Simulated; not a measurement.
# Calculated records

```xyz
24
Lattice="1.433 -2.027 0.000 1.433 2.027 0.000 0.000 0.000 62.092" Properties=species:S:1:pos:R:3 subject="I(V) of Fe(110) / 3.5 Å vacuum / Fe(110)" method="plane-wave DFT, PBE, PAW files, collinear spin; density and current solved under bias between two reservoirs (Landauer), atoms on ideal sites; PAW set soft_1" program="unnamed code" settings_of_one_run="cutoff 420 eV, 8×8×1 k-mesh, Fermi-Dirac occupations, smearing width 0.1 eV, left face Fe(110), right face Fe(110), gap 3.5 A, plane to plane, alignment parallel, PAW set soft 1, starting moments on Fe, summing to 72 μB" cost="2 runs, 1.9 h in all on 4 threads of Arm Neoverse V2, shared host (the runs of this entry)" notes="The run is spin-polarised, with a total moment of 56.31 μB a cell (absolute 59.23). The program’s warnings: xc potential rough in thin density. On every other k-point the current differs by up to 3.9 % (at 0.2 V), a sign, though no proof, that the mesh serves. One magnetic start was tried for each arrangement, and the two spins conduct in parallel without mixing." conductance_at_0_v="3.3e14 S/m²" current_density_at_0p2_v="6.33e13 A/m²" current_density_at_0p5_v="1.49e14 A/m²" current_density_at_1_v="2.82e14 A/m²" voltage_drop_at_1_v="0.861 V"
Fe    0.000    0.000    7.000
Fe    1.433    0.000    9.027
Fe    0.000    0.000   11.054
Fe    1.433    0.000   13.081
Fe    0.000    0.000   15.108
Fe    1.433    0.000   17.135
Fe    0.000    0.000   19.162
Fe    1.433    0.000   21.188
Fe    0.000    0.000   23.215
Fe    1.433    0.000   25.242
Fe    0.000    0.000   27.269
Fe    1.433    0.000   29.296
Fe    1.433    0.000   32.796
Fe    0.000    0.000   34.823
Fe    1.433    0.000   36.850
Fe    0.000    0.000   38.877
Fe    1.433    0.000   40.904
Fe    0.000    0.000   42.931
Fe    1.433    0.000   44.958
Fe    0.000    0.000   46.985
Fe    1.433    0.000   49.012
Fe    0.000    0.000   51.038
Fe    1.433    0.000   53.065
Fe    0.000    0.000   55.092
```

[Logs are printed without paths, hosts, clocks, repeated set-up lines and the standing remarks that a program may print on its own settings, such as how far it seeks lower states.]

[Hosts, paths, dates, database ids (printed as entryN), source tags and the programs' standing remarks are cut or masked in the printed files.]
